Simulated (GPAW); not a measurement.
# H/Al(111): simulated STM images

Wanted: filled- and empty-state images of H/Al(111), with its work function.

Calculated with GPAW 26.7.0; GPAW, PAW setups; slab in vacuum, relaxation, in the first sound run; inputs show where later runs differ.

This is a report of a sequence of runs, with most program output left out.

## (1) Starting point

The cell holds 5 atoms: 4 Al and 1 H. Cell: a = 2.864 Å, b = 2.864 Å, c = 21.515 Å, α = 90.0°, β = 90.0°, γ = 60.0°. Vacuum lies along c.

## (2) Relaxation

The atoms are relaxed first, since the surface dipole, and with it the work function, follows the positions of the outer layers. The lowest 2 atoms are held at bulk positions and keep their forces.

run.py reads:

```python
import json
import numpy as np
from ase import Atoms
from ase.constraints import FixAtoms
from ase.optimize import BFGS
from gpaw import GPAW, PW

slab = Atoms(
    ['Al', 'Al', 'Al', 'Al', 'H'],
    positions=[
        [0.00000, 0.00000, 7.00000],
        [1.43189, 0.82670, 9.33827],
        [2.86378, 1.65341, 11.67654],
        [0.00000, 0.00000, 14.01481],
        [2.86378, 1.65341, 14.51481]],
    cell=[[2.86378, 0.0, 0.0], [1.43189, 2.48011, 0.0], [0.0, 0.0, 21.51481]],
    pbc=[True, True, False])

slab.calc = GPAW(mode=PW(500), xc='PBE', kpts={'size': (13, 13, 1), 'gamma': True},
                 occupations={'name': 'fermi-dirac', 'width': 0.1}, nbands='200%',
                 convergence={'density': 1e-05}, maxiter=200,
                 poissonsolver={'dipolelayer': 'xy'},
                 symmetry={'tolerance': 1e-3, 'extra_ids': [1, 1, 0, 0, 0]}, txt='slab.txt')
result = {}
slab.set_constraint(FixAtoms([0, 1]))
path = []
opt = BFGS(slab, maxstep=0.2)
opt.attach(lambda: path.append((slab.get_potential_energy(), slab.positions.tolist(), slab.get_forces().tolist())))
result['relaxed'] = bool(opt.run(fmax=0.03, steps=40))
result['path'] = path
energy = slab.get_potential_energy()
fermi = slab.calc.get_fermi_level()
v = slab.calc.get_electrostatic_potential().mean((0, 1)) - fermi
n = slab.calc.get_pseudo_density().mean((0, 1))
L = slab.cell[2, 2]
z = np.arange(len(v)) * L / len(v)
low, high = slab.positions[:, 2].min(), slab.positions[:, 2].max()
below, above = np.interp([low - 4.8, high + 4.8], z, v)
slopes = [np.interp(x, z, np.gradient(v, z)) for x in (low - 4.8, high + 4.8)]
eps = np.array([[slab.calc.get_eigenvalues(k, s) for k in range(len(slab.calc.get_ibz_k_points()))]
                for s in range(slab.calc.get_number_of_spins())]) - fermi
top, bottom = eps[eps < 0].max(), eps[eps > 0].min()
dipole = slab.get_dipole_moment()[2]
print(f'energy {energy:.4f} eV, Fermi level {fermi:.4f} eV, dipole {dipole:.5f} e A')
print(f'potential 4.8 A off the faces, from the Fermi level: lower {below:.4f} eV, upper {above:.4f} eV')
print(f'slope of the potential there: lower {slopes[0]:.5f}, upper {slopes[1]:.5f} eV/A')
print(f'nearest levels on the mesh: {top:.4f} and {bottom:.4f} eV')
print('magnetic moment', round(slab.get_magnetic_moment(), 3))
result.update(energy=energy, fermi=fermi, dipole=dipole, below=below, above=above, slopes=slopes, edges=[top, bottom],
              z=z.tolist(), v=v.tolist(), n=n.tolist(), positions=slab.positions.tolist(),
              forces=slab.get_forces(apply_constraint=False).tolist(), moments=slab.get_magnetic_moments().tolist())
json.dump(result, open('result.json', 'w'))
```

Launch:

```bash
OMP_NUM_THREADS=1 OPENBLAS_NUM_THREADS=1 python run.py
```

Wall time 4.1 min (1 thread of Arm Neoverse V2, shared host); peak memory 0.2 GiB.

Relaxation path:

```
step  energy less that of the first step (eV)  largest force (eV/Å)
   1                                   0.0000                1.3437
   2                                  -0.0455                1.3249
   3                                  -0.3644                0.4814
   4                                  -0.3807                0.4824
   5                                  -0.3872                0.3932
   6                                  -0.4021                0.1819
   7                                  -0.4050                0.1391
   8                                  -0.4058                0.1257
   9                                  -0.4066                0.1500
  10                                  -0.4090                0.1799
  11                                  -0.4137                0.1965
  12                                  -0.4216                0.1774
  13                                  -0.4296                0.1217
  14                                  -0.4338                0.0525
  15                                  -0.4346                0.0106
```

The atoms that moved most (Å):

```
atom     dx     dy     dz  length
  H5  0.000  0.000  0.580   0.580
 Al4  0.000  0.000  0.037   0.037
```

The relaxed structure:

```xyz
5
Lattice="2.8638 0.0000 0.0000 1.4319 2.4801 0.0000 0.0000 0.0000 21.5148" Properties=species:S:1:pos:R:3
Al    0.0000    0.0000    7.0000
Al    1.4319    0.8267    9.3383
Al    2.8638    1.6534   11.6719
Al    0.0000    0.0000   14.0520
H     2.8638    1.6534   15.0945
```

Numbers from this step:

```
dipole along the normal                    : -0.001705 e·Å
levels nearest the Fermi level on the mesh : -0.01682, 0.01300 eV from the Fermi level
upper work function                        : 4.160 eV
lower work function                        : 4.117 eV
```

The electrostatic potential energy of an electron (without an applied field's), less the Fermi level, planar mean oscillates, so the rows of the table below give means over windows of 1 Å about each position, cut where the curve ends. Its maxima inside the range that stand out by 2 % of the span (Å: eV): 8.2: -0.476, 10.5: -0.539, 12.9: -0.108. Its minima: 7.0: -15.9, 9.3: -15.9, 11.7: -15.9, 14.0: -16.2.

Electrostatic potential energy of an electron (without an applied field's), less the Fermi level, planar mean against z; means over each step:

```
z (Å)  electrostatic potential energy of an electron (without an applied field's), less the Fermi level, planar mean (eV)
    0                                                                                                                4.13
    1                                                                                                                4.12
    2                                                                                                                4.12
    3                                                                                                                4.11
    4                                                                                                                4.08
    5                                                                                                                3.63
    6                                                                                                              -0.878
    7                                                                                                               -12.6
    8                                                                                                               -2.33
    9                                                                                                               -10.4
   10                                                                                                               -5.82
   11                                                                                                               -5.65
   12                                                                                                               -10.5
   13                                                                                                               -1.80
   14                                                                                                               -12.9
   15                                                                                                               -3.53
   16                                                                                                                3.24
   17                                                                                                                4.10
   18                                                                                                                4.16
   19                                                                                                                4.16
   20                                                                                                                4.16
   21                                                                                                                4.16
```

The pseudo valence density, planar mean oscillates, so the rows of the table below give means over windows of 1 Å about each position, cut where the curve ends. Its maxima inside the range that stand out by 2 % of the span (Å: e/Å³): 6.5: 0.188, 7.5: 0.199, 8.8: 0.201, 9.8: 0.199, 11.1: 0.203, 12.1: 0.192, 13.4: 0.200, 15.0: 0.261. Its minima: 6.9: 0.149, 8.1: 0.176, 9.4: 0.145, 10.6: 0.177, 11.7: 0.141, 12.9: 0.175, 14.0: 0.140.

The pseudo valence density, planar mean by z; means over each step:

z (Å), pseudo valence density, planar mean (e/Å³) and a bar:
```
        2      0.000 
        3      0.000 
        4      0.001 
        5      0.016 ##
        6      0.109 ###############
        7      0.171 #######################
        8      0.184 #########################
        9      0.177 ########################
       10      0.185 #########################
       11      0.187 #########################
       12      0.172 #######################
       13      0.183 #########################
       14      0.178 ########################
       15      0.222 ##############################
       16      0.042 ######
       17      0.002 
       18      0.000 
       19      0.000
```

The relaxation lowered the energy of the cell by 0.435 eV (energies extrapolated to zero smearing; the optimiser's log prints free energies). The largest force left on a free atom is 0.011 eV/Å.

(Continued in part 2 of 2.)

[Logs are printed without paths, hosts, clocks, repeated set-up lines and the standing remarks that a program may print on its own settings, such as how far it seeks lower states.]

[Hosts, paths, dates, database ids (printed as entryN), source tags and the programs' standing remarks are cut or masked in the printed files.]
